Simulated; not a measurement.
# Simulated STM of Cr monolayer on Co(0001), started ferromagnetic, part 2 of 4

Wanted: filled- and empty-state images of Cr monolayer on Co(0001), started ferromagnetic.

Plane-wave DFT, PBE, built-in PAW (the session's first sound run).

So far, work function, upper face (eV): step 2 (relaxation) 5.26.

## 3. Images and spectra

This step: plane-wave DFT, PBE, built-in PAW; Tersoff-Hamann images.

In the Tersoff-Hamann model the current follows the density of the states between the Fermi level and the bias, at the tip's place. That density is a faint tail, so the mesh is dense, empty bands are added and converged tightly, and narrow windows give the spectrum.

input.yaml

```yaml
crystal:
  lattice:
    - [5.02, 0.0, 0.0]
    - [1.255, 2.1737237635, 0.0]
    - [0.0, 0.0, 25.14244]
  atoms:
    - { symbol: Co, position: [0.0, 0.0, 0.3380737908], spin: 1.7 }
    - { symbol: Co, position: [0.5, 0.0, 0.3380737908], spin: 1.7 }
    - { symbol: Co, position: [0.33333333, 0.66666667, 0.4190368954], spin: 1.7 }
    - { symbol: Co, position: [0.83333333, 0.66666667, 0.4190368954], spin: 1.7 }
    - { symbol: Co, position: [-0.0004640746, 0.0007428473, 0.4986521984], spin: 1.7 }
    - { symbol: Co, position: [0.4995359254, 0.0007428473, 0.4986521984], spin: 1.7 }
    - { symbol: Co, position: [0.3331208563, 0.6671104639, 0.579656039], spin: 1.7 }
    - { symbol: Co, position: [0.8331208563, 0.6671104639, 0.579656039], spin: 1.7 }
    - { symbol: Cr, position: [-0.0001839994, 0.0004150836, 0.6566690069], spin: 3.0 }
    - { symbol: Cr, position: [0.4998160006, 0.0004150836, 0.6566690069], spin: 3.0 }
magnetization:
  spin_polarized: true
kpoints:
  mp_grid: { grid: [18, 30, 1] }
hamiltonian:
  xc: pbe
scf:
  occupations: { method: fermi_dirac, width: 0.05 }
  convergence: { dr2_threshold: 1.0e-09 }
  n_extra_bands: 22
efield:
  axis: 3
  dipole_correction: true
  ramp_position: 0.97
  ramp_width: 0.06
output:
  band_densities:
    - { e_range: [-0.3, 0] }
    - { e_range: [-1.0, 0] }
    - { e_range: [-2.0, 0] }
    - { e_range: [0, 0.3] }
    - { e_range: [0, 1.0] }
    - { e_range: [0, 2.0] }
    - { e_range: [-2.0, -1.8] }
    - { e_range: [-1.8, -1.6] }
    - { e_range: [-1.6, -1.4] }
    - { e_range: [-1.4, -1.2] }
    - { e_range: [-1.2, -1.0] }
    - { e_range: [-1.0, -0.8] }
    - { e_range: [-0.8, -0.6] }
    - { e_range: [-0.6, -0.4] }
    - { e_range: [-0.4, -0.2] }
    - { e_range: [-0.2, 0.0] }
    - { e_range: [0.0, 0.2] }
    - { e_range: [0.2, 0.4] }
    - { e_range: [0.4, 0.6] }
    - { e_range: [0.6, 0.8] }
    - { e_range: [0.8, 1.0] }
    - { e_range: [1.0, 1.2] }
    - { e_range: [1.2, 1.4] }
    - { e_range: [1.4, 1.6] }
    - { e_range: [1.6, 1.8] }
    - { e_range: [1.8, 2.0] }
  band_residual_tolerance: 0.0001
  dos: { projected: true, e_range: [-5, 4] }
  write_potential: true
  write_density: true
  volumetric_format: npy
```

Started as:

```bash
> dft run input.yaml --threads 4 --pin off --max-ram 12288MiB --backend cpu --events-out ev --progress --plain --runs-dir out
```

Numbers of over 12 decimals in the logs are rounded to 6 here.

What it wrote:

```text
Warning: the band count 104 (scf.n_extra_bands) hosts the net moment |M| = 19.6000 μB (N_el = 164) but caps the reachable moment at 2·n_bands − N_el = 44.0000 μB, below the 111 bands that the automatic rule leaves for it — a moment growing past the seed, or the majority channel's smearing tail, pins there with fewer empty majority states than that count leaves; raise or omit scf.n_extra_bands unless the cap is intended
[...]
Crystal: 10 atoms, lattice volume = 274.357 Å³
Basis set: ecut = 420 eV, 5391 PW (Γ)
Bands: 104, of which v1, the nominal top of the filled ones, is band 82 counted from 1 (81 counted from 0)
Symmetry: 2 space group operations
k-points: 272 of 540 (time reversal used)
[...]
Starting moments: Σ|m| = 19.6 μB on 10 of 10 sites
[...]
SCF iter   1: F=—  HF=-47761.019587 eV  |F-HF|=—  |Δ(HF+E_count)|=         —  Δρ=9.97e-2 (↑9.97e-2 ↓5.57e-2)  dr2=4.79e1  dr2_m=1.17e1  M=13.248 μB ∫|m|=13.722 μB  β_m=0.93  ethr=3.10e-3  p=0.000 e·Å  D=1.18e-6 V/Å  ΔV_dip=-0.00 eV  dr2_dipole=5.82e0  V_vac-E_F(+/−)=7.20/7.20 eV  ⟨swp⟩=9.1  Hψ=275546  notcnv=0  defer=298
[...]
SCF iter  19: F=-47760.628256 eV  HF=-47760.628256 eV  |F-HF|=5.31e-10  |Δ(HF+E_count)|=  3.49e-10  Δρ=3.03e-7 (↑1.55e-7 ↓3.03e-7)  dr2=4.38e-10  dr2_m=2.35e-11  M=11.071 μB ∫|m|=13.557 μB  ethr=1.00e-12  p=-0.018 e·Å  D=-1.21e-2 V/Å  ΔV_dip=0.30 eV  dr2_dipole=2.86e-11  V_vac-E_F(+/−)=5.29/4.98 eV  ⟨swp⟩=13.2  Hψ=210943  notcnv=0
SCF 1 converged in 19 iterations: F = -47760.628256 eV  dr2 = 4.38e-10
[...]
WARN: The input density's exchange-correlation potential varies sharply where the density is thin. Do not read a vacuum level from v_tot or v_xc, or from such a field of the output density. On a cell that repeats whose density bears no net charge and no dipole along the vacuum's axis use v_es (v_loc + v_h of the components); under efield.dipole_correction with no amplitude use v_es + v_field, which holds any external [...]
NSCF: frozen V_eff on 195 k-points
efield: sawtooth ramp at fractional position 0.9700 (kept from the solve that this one continues, or follows in the run), width 0.0600; the density the first Hamiltonian is built on has a dipole p = -0.018 e·Å; the dipole correction subtracts the counter field D = -1.21e-2 V/Å, which shifts the + side's vacuum level by +0.30 eV against the − side's; the planar-averaged density in the ramp window peaks in size at 1.1e-5 e/Å³
SCF converged after 19 iterations
Magnetization: 11.0705 μB (87.5353 up, 76.4647 down)
Absolute magnetization: 13.5607 μB (∫|ρ↑−ρ↓|, with the PAW one-centre terms)
[...]
Per-site moments (μB) at R_I (Å): [(1.811418, 1.030734), (1.811418, 1.030734), (1.735074, 1.018988), (1.735074, 1.018988), (1.659372, 1.018988), (1.659372, 1.018988), (0.892842, 0.997611), (0.892842, 0.997611), (-0.282876, 0.997611), (-0.282876, 0.997611)]
Free energy (F): -47760.628256 eV
[...]
Internal energy: -47760.532308 eV  (E = F + TS)
E sigma→0 (E₀):  -47760.580282 eV
Entropy (-TS):   -0.095948 eV (-9.595 meV/atom)
Fermi energy:    4.566571 eV
Dipole field:    D = -0.012100 V/Å  (p = -0.018346 e·Å, saw-weighted, corrected)
Work function:   Φ+ = 5.2877 eV   Φ− = 4.9835 eV
[...]
--- Band table (eV; the first three rows and the last of 544) ---
  k-point 0 ↑: bands = [... 78 lower, 3.5091, 3.6332, 3.6366, 3.6505, 3.8307, 3.9256, 4.0066, 4.0580, ... 18 higher]
  k-point 1 ↑: bands = [... 78 lower, 3.5280, 3.6386, 3.6412, 3.6904, 3.7783, 3.8591, 3.9641, 4.0806, ... 18 higher]
  k-point 2 ↑: bands = [... 78 lower, 3.4927, 3.6118, 3.6333, 3.6524, 3.6879, 3.8671, 3.8964, 4.0562, ... 18 higher]
  k-point 271 ↓: bands = [... 78 lower, 5.0256, 5.0256, 5.2232, 5.2232, 5.5356, 5.5356, 5.7032, 5.7032, ... 18 higher]
--- Band densities, each state counted as filled ---
  window                                       electrons  max residual (eV)  cut levels
  e_range: [-0.3, 0]                 0.912963 + 2.464815             4.5e-6           0
  e_range: [-1, 0]                  8.172222 + 11.761111             4.5e-6           1
  e_range: [-2, 0]                 19.344444 + 20.168519             4.5e-6           0
  e_range: [0, 0.3]                  0.990741 + 2.242593             9.9e-6           0
  e_range: [0, 1]                   3.622222 + 10.003704             5.0e-5           1
  e_range: [0, 2]                   7.398148 + 17.416667             4.8e-5           0
  e_range: [-2, -1.8]                1.850000 + 0.996296             2.9e-6           0
  e_range: [-1.8, -1.6]              2.018519 + 1.103704             2.6e-6           0
  e_range: [-1.6, -1.4]              2.285185 + 1.924074             2.8e-6           0
  e_range: [-1.4, -1.2]              2.461111 + 2.287037             2.8e-6           0
  e_range: [-1.2, -1]                2.557407 + 2.096296             2.9e-6           1
  e_range: [-1, -0.8]                2.953704 + 3.648148             2.9e-6           1
  e_range: [-0.8, -0.6]              2.166667 + 2.705556             2.8e-6           0
  e_range: [-0.6, -0.4]              1.722222 + 2.346296             2.9e-6           0
  e_range: [-0.4, -0.2]              0.859259 + 1.233333             2.8e-6           0
  e_range: [-0.2, 0]                 0.470370 + 1.827778             4.5e-6           0
  e_range: [0, 0.2]                  0.620370 + 1.672222             4.8e-6           0
  e_range: [0.2, 0.4]                0.853704 + 1.375926             9.9e-6           0
  e_range: [0.4, 0.6]                0.814815 + 2.040741             5.0e-5           0
  e_range: [0.6, 0.8]                0.711111 + 2.283333             4.8e-5           0
  e_range: [0.8, 1]                  0.622222 + 2.631481             4.4e-5           1
  e_range: [1, 1.2]                  0.790741 + 3.224074             5.0e-5           1
  e_range: [1.2, 1.4]                1.075926 + 1.962963             5.0e-5           0
  e_range: [1.4, 1.6]                0.600000 + 1.194444             3.3e-5           0
  e_range: [1.6, 1.8]                0.927778 + 0.605556             4.6e-5           0
  e_range: [1.8, 2]                  0.381481 + 0.425926             3.7e-5           0
```

It took 32 min on 4 threads of Arm Neoverse V1, shared host; peak memory 8.6 GiB; 2.1 h of CPU time.

This step gave:

```
energy at zero smearing        : -47760.5803 eV
work function, upper face      : 5.288 eV
work function, lower face      : 4.983 eV
dipole along the normal        : -0.01835 e·Å
decay constant at -0.3 V       : 1.171 Å⁻¹
decay constant at -1 V         : 1.212 Å⁻¹
decay constant at -2 V         : 1.230 Å⁻¹
decay constant at +0.3 V       : 1.207 Å⁻¹
decay constant at +1 V         : 1.217 Å⁻¹
decay constant at +2 V         : 1.157 Å⁻¹
step between the vacuum levels : 0.3042 eV
```

Tip height over the top atom over a1 and a2. Constant current at the density 2.054e-04 e/Å^3, sample bias +0.3 V.

Values in Å, 12 rows by 16 columns, each cell a mean:
```
3.009 3.008 3.003 2.999 2.996 2.997 3.001 3.006 3.009 3.008 3.003 2.999 2.996 2.997 3.001 3.006
3.007 3.007 3.004 2.999 2.995 2.995 2.999 3.004 3.007 3.007 3.004 2.999 2.995 2.995 2.999 3.004
3.004 3.005 3.002 2.998 2.994 2.993 2.996 3.000 3.004 3.005 3.002 2.998 2.994 2.993 2.996 3.000
3.001 3.003 3.002 2.998 2.994 2.993 2.994 2.997 3.001 3.003 3.002 2.998 2.994 2.993 2.994 2.997
2.999 3.000 3.000 2.998 2.995 2.993 2.993 2.995 2.999 3.000 3.000 2.998 2.995 2.993 2.993 2.995
2.997 2.999 2.999 2.998 2.996 2.994 2.995 2.996 2.997 2.999 2.999 2.998 2.996 2.994 2.995 2.996
2.998 2.998 2.998 2.997 2.997 2.997 2.997 2.998 2.998 2.998 2.998 2.997 2.997 2.997 2.997 2.998
3.000 2.999 2.998 2.997 2.998 2.999 3.000 3.000 3.000 2.999 2.998 2.997 2.998 2.999 3.000 3.000
3.003 3.001 2.999 2.998 2.999 3.001 3.003 3.004 3.003 3.001 2.999 2.998 2.999 3.001 3.003 3.004
3.006 3.003 3.000 2.998 2.999 3.001 3.004 3.006 3.006 3.003 3.000 2.998 2.999 3.001 3.004 3.006
3.008 3.006 3.001 2.998 2.998 3.001 3.005 3.008 3.008 3.006 3.001 2.998 2.998 3.001 3.005 3.008
3.010 3.007 3.003 2.998 2.997 2.999 3.003 3.008 3.010 3.007 3.003 2.998 2.997 2.999 3.003 3.008
```
Columns: a1 from 0 to 0.944; rows upwards: a2 from 0 to 0.944.

Tip height over the top atom over a1 and a2. Constant current at the density 8.383e-04 e/Å^3, sample bias +2 V, tip polarisation 0.4 along the up spin.

Ten even steps from '0' (2.974 Å) to '9' (3.042 Å):
```
997411358997411358
997421247997421247
887420136887420136
676420024676420024
565420013565420013
344320002344320002
233310001233310001
122211001122211001
111111111111111111
110011222110011222
210012333210012333
320002344320002344
531002456531002456
642002467642002467
863112578863112578
974212479974212479
985312479985312479
996311369996311369
```
Columns: a1 from 0 to 0.944; rows upwards: a2 from 0 to 0.944.

Tip height over the top atom over a1 and a2. Constant current at the density 1.224e-03 e/Å^3, sample bias -1 V, tip polarisation 0.4 along the up spin.

Ten even steps from '_' (2.986 Å) to '@' (3.009 Å):
```
____--++##%%**==..____--++##%%**==..
____::++##%%##++::____::++##%%##++::
::..--++##@@%%**--::..--++##@@%%**--
--::--++##@@@@##++--::--++##@@@@##++
==----++##@@@@%%**==----++##@@@@%%**
**====**##@@@@@@##**====**##@@@@@@##
##**++**##@@@@@@%%##**++**##@@@@@@%%
##******##%%@@@@%%##******##%%@@@@%%
%%########%%%%%%%%%%########%%%%%%%%
####################################
############******############******
****######****++++****######****++++
==**######**++==--==**######**++==--
--==**####**==--::--==**####**==--::
..--++####**==::....--++####**==::..
__::==**##**==::____::==**##**==::__
__..--**####++::____..--**####++::__
____--**####**--______--**####**--__
```
Columns: a1 from 0 to 0.944; rows upwards: a2 from 0 to 0.944.

Tip height over the top atom over a1 and a2. Constant current at the density 1.331e-03 e/Å^3, sample bias -2 V.

Ten even steps from '0' (2.980 Å) to '9' (3.010 Å):
```
013689742013689742
112689862112689862
223589974223589974
424689986424689986
544689997544689997
655689998655689998
776789999776789999
877789999877789999
888889999888889999
888888888888888888
789988777789988777
678987666678987666
578987644578987644
457887532457887532
246887532246887532
125787521125787521
024788631024788631
014688631014688631
```
Columns: a1 from 0 to 0.944; rows upwards: a2 from 0 to 0.944.

Density over a1 and a2. Constant height 4.5 Å over the top atom, sample bias -1 V, tip polarisation 0.4 along the up spin.

Ten even steps from '_' (3.30 × 1e-5 e/Å³) to '@' (3.32 × 1e-5 e/Å³):
```
____::++%%@@##--..____::++%%@@##--..
____::++%%@@%%++::____::++%%@@%%++::
....::++%%@@@@**--....::++%%@@@@**--
::::--++%%@@@@%%++::::--++%%@@@@%%++
==--==**%%@@@@@@##==--==**%%@@@@@@##
**++++**%%@@@@@@%%**++++**%%@@@@@@%%
##****##%%@@@@@@@@##****##%%@@@@@@@@
%%%%##%%@@@@@@@@@@%%%%##%%@@@@@@@@@@
@@%%%%%%@@@@@@@@@@@@%%%%%%@@@@@@@@@@
%%@@@@@@@@@@%%%%%%%%@@@@@@@@@@%%%%%%
##%%@@@@@@%%########%%@@@@@@%%######
**##@@@@@@%%**++++**##@@@@@@%%**++++
==**%%@@@@##++==--==**%%@@@@##++==--
::==##@@@@##++--::::==##@@@@##++--::
..--**%%@@##++::....--**%%@@##++::..
__..==##@@##++::____..==##@@##++::__
____--##@@%%++::______--##@@%%++::__
____::**%%%%**::______::**%%%%**::__
```
Columns: a1 from 0 to 0.944; rows upwards: a2 from 0 to 0.944.

The local density of states 4 A over the top atom by energy, zero at the Fermi level; values in e/(Å³ eV):

| energy (eV) | mean over the cell | over the first top atom | over the second top atom | over Cr (atom 9) | over Co (atom 7) |
| --- | --- | --- | --- | --- | --- |
| -1.90 | 3.5e-6 | 3.5e-6 | 3.5e-6 | 3.5e-6 | 3.5e-6 |
| -1.70 | 8.9e-6 | 8.6e-6 | 8.6e-6 | 8.6e-6 | 9.0e-6 |
| -1.50 | 1.8e-5 | 1.7e-5 | 1.7e-5 | 1.7e-5 | 1.8e-5 |
| -1.30 | 1.2e-5 | 1.1e-5 | 1.1e-5 | 1.1e-5 | 1.2e-5 |
| -1.10 | 1.4e-5 | 1.4e-5 | 1.4e-5 | 1.4e-5 | 1.4e-5 |
| -0.90 | 1.8e-5 | 1.7e-5 | 1.7e-5 | 1.7e-5 | 1.8e-5 |
| -0.70 | 4.3e-5 | 4.2e-5 | 4.2e-5 | 4.2e-5 | 4.4e-5 |
| -0.50 | 1.2e-4 | 1.2e-4 | 1.2e-4 | 1.2e-4 | 1.3e-4 |
| -0.30 | 2.5e-4 | 2.5e-4 | 2.5e-4 | 2.5e-4 | 2.5e-4 |
| -0.10 | 9.4e-5 | 9.4e-5 | 9.4e-5 | 9.4e-5 | 9.4e-5 |
| 0.10 | 7.0e-5 | 7.1e-5 | 7.1e-5 | 7.1e-5 | 7.0e-5 |
| 0.30 | 5.2e-5 | 5.2e-5 | 5.2e-5 | 5.2e-5 | 5.2e-5 |
| 0.50 | 4.2e-5 | 4.3e-5 | 4.3e-5 | 4.3e-5 | 4.2e-5 |
| 0.70 | 3.4e-5 | 3.5e-5 | 3.5e-5 | 3.5e-5 | 3.3e-5 |
| 0.90 | 3.0e-5 | 3.2e-5 | 3.2e-5 | 3.2e-5 | 2.8e-5 |
| 1.10 | 2.7e-5 | 3.0e-5 | 3.0e-5 | 3.0e-5 | 2.6e-5 |
| 1.30 | 2.6e-5 | 2.9e-5 | 2.9e-5 | 2.9e-5 | 2.4e-5 |
| 1.50 | 2.4e-5 | 2.4e-5 | 2.4e-5 | 2.4e-5 | 2.4e-5 |
| 1.70 | 5.0e-5 | 5.1e-5 | 5.1e-5 | 5.1e-5 | 5.0e-5 |
| 1.90 | 8.0e-5 | 8.1e-5 | 8.1e-5 | 8.1e-5 | 8.0e-5 |

Table of spin polarisation of the vacuum states at 4 A by energy, zero at the Fermi level:

| energy (eV) | mean over the cell | over the first top atom | over the second top atom | over Cr (atom 9) | over Co (atom 7) |
| --- | --- | --- | --- | --- | --- |
| -1.90 | -0.602 | -0.616 | -0.616 | -0.616 | -0.600 |
| -1.70 | -0.391 | -0.402 | -0.402 | -0.402 | -0.388 |
| -1.50 | 0.0820 | 0.0769 | 0.0769 | 0.0769 | 0.0882 |
| -1.30 | -0.333 | -0.353 | -0.353 | -0.353 | -0.316 |
| -1.10 | -0.412 | -0.420 | -0.420 | -0.420 | -0.408 |
| -0.90 | -0.246 | -0.240 | -0.240 | -0.240 | -0.249 |
| -0.70 | -0.0469 | -0.0566 | -0.0566 | -0.0566 | -0.0427 |
| -0.50 | 0.569 | 0.570 | 0.570 | 0.570 | 0.566 |
| -0.30 | 0.187 | 0.186 | 0.186 | 0.186 | 0.186 |
| -0.10 | -0.313 | -0.309 | -0.309 | -0.309 | -0.315 |
| 0.10 | -0.528 | -0.524 | -0.524 | -0.524 | -0.532 |
| 0.30 | -0.0361 | -0.0298 | -0.0298 | -0.0298 | -0.0406 |
| 0.50 | 0.0393 | 0.0430 | 0.0430 | 0.0430 | 0.0393 |
| 0.70 | -0.123 | -0.119 | -0.119 | -0.119 | -0.123 |
| 0.90 | 0.0192 | 0.0138 | 0.0138 | 0.0138 | 0.0207 |
| 1.10 | 0.0499 | 0.0561 | 0.0561 | 0.0561 | 0.0403 |
| 1.30 | -0.112 | -0.135 | -0.135 | -0.135 | -0.0972 |
| 1.50 | -0.0975 | -0.0993 | -0.0993 | -0.0993 | -0.0907 |
| 1.70 | -0.223 | -0.215 | -0.215 | -0.215 | -0.221 |
| 1.90 | -0.145 | -0.143 | -0.143 | -0.143 | -0.143 |

States from -2 to 0 eV. Planar mean of the window's density against height over the top atom:

| height over the top atom (Å) | planar mean of the window's density (e/Å³) |
| --- | --- |
| 1.50 | 0.0394 |
| 1.75 | 0.0235 |
| 2.00 | 0.0136 |
| 2.25 | 0.00774 |
| 2.50 | 0.00434 |
| 2.75 | 0.00241 |
| 3.00 | 0.00133 |
| 3.25 | 7.3e-4 |
| 3.50 | 4.0e-4 |
| 3.75 | 2.2e-4 |
| 4.00 | 1.2e-4 |
| 4.25 | 6.3e-5 |
| 4.50 | 3.4e-5 |
| 4.75 | 1.8e-5 |
| 5.00 | 9.7e-6 |
| 5.25 | 5.2e-6 |
| 5.50 | 2.7e-6 |
| 5.75 | 1.5e-6 |
| 6.00 | 7.7e-7 |
| 6.25 | 4.1e-7 |
| 6.50 | 2.2e-7 |
| 6.75 | 1.2e-7 |
| 7.00 | 6.1e-8 |

Projected DOS per atom over height of the atomic layer and energy from the Fermi level. Layers: Co2 Co2 Co2 Co2 Cr2 from below.

Values in states/eV, 22 rows by 5 columns, each cell a mean:
```
0.11 0.15 0.14 0.16 0.29
0.15 0.17 0.16 0.19 0.37
0.18 0.21 0.17 0.21 0.60
0.22 0.21 0.20 0.22 0.70
0.27 0.25 0.25 0.24 0.77
0.32 0.29 0.29 0.40 1.87
0.85 0.99 0.98 1.10 3.14
1.68 1.89 1.60 1.23 1.93
1.36 1.12 1.06 1.25 1.92
1.22 0.76 1.12 0.93 1.31
1.14 0.94 1.02 1.37 1.84
2.71 2.80 2.77 2.41 2.94
2.90 2.36 2.38 2.36 1.75
2.50 1.86 1.69 2.36 1.36
2.06 1.54 1.78 1.54 0.60
2.91 2.44 2.48 2.00 1.14
1.72 1.66 1.72 1.69 0.92
1.25 1.62 1.63 1.88 1.09
1.28 1.44 1.25 1.55 0.74
0.78 1.16 1.26 1.60 0.74
0.75 1.30 1.11 0.89 0.39
0.39 0.80 0.78 0.45 0.22
```
Columns: height of the atomic layer (Å) from 8.5 to 16.5; rows upwards: energy from the Fermi level (eV) from -4.97 to 3.92.

Site moment by atom:

| atom | site moment (μB) |
| --- | --- |
| Co1 | 1.81 |
| Co2 | 1.81 |
| Co3 | 1.74 |
| Co4 | 1.74 |
| Co5 | 1.66 |
| Co6 | 1.66 |
| Co7 | 0.89 |
| Co8 | 0.89 |
| Cr9 | -0.28 |
| Cr10 | -0.28 |

Spin density in the ca plane at fractional y = 0.000, with atoms of Co and Cr within 0.2 Å of it.

Values in e/Å³, 7 rows by 16 columns, each cell a mean:
```
 0.3  1.0  0.0  0.0  0.2  1.0  0.0  0.0  0.0 -0.1  0.0  0.0  0.0  0.0  0.0  0.0
 0.0  0.0  0.0  0.1  0.0  0.0  0.0  0.1  0.0  0.0  0.0  0.0  0.0  0.0  0.0  0.0
 0.1  0.4  0.0  0.0  0.1  0.4  0.0  0.0  0.0 -0.1  0.0  0.0  0.0  0.0  0.0  0.0
 0.6  2.6  0.0  0.0  0.4  2.5  0.0  0.0 -0.1 -0.2  0.0  0.0  0.0  0.0  0.0  0.0
 0.0  0.1  0.0  0.1  0.0  0.1  0.0  0.0  0.0  0.0  0.0  0.0  0.0  0.0  0.0  0.0
 0.0  0.0  0.0  0.1  0.0  0.0  0.0  0.1  0.0  0.0  0.0  0.0  0.0  0.0  0.0  0.0
 0.5  2.1  0.0  0.0  0.3  2.0  0.0  0.0 -0.1 -0.2  0.0  0.0  0.0  0.0  0.0  0.0
```
Columns run along c (16.0 Å, from fractional 0.30 to 0.94 of the cell), rows up along a (5.0 Å). Atoms in or near the plane, at fractional coordinates: Co at (0.34, 0.00), Co at (0.34, 0.50), Co at (0.50, 0.00), Co at (0.50, 0.50), Cr at (0.66, 0.00), Cr at (0.66, 0.50).

[end of part 2 of 4]

[Logs are printed without paths, hosts, clocks, repeated set-up lines and the standing remarks that a program may print on its own settings, such as how far it seeks lower states.]

[Hosts, paths, dates, database ids (printed as entryN), source tags and the programs' standing remarks are cut or masked in the printed files.]
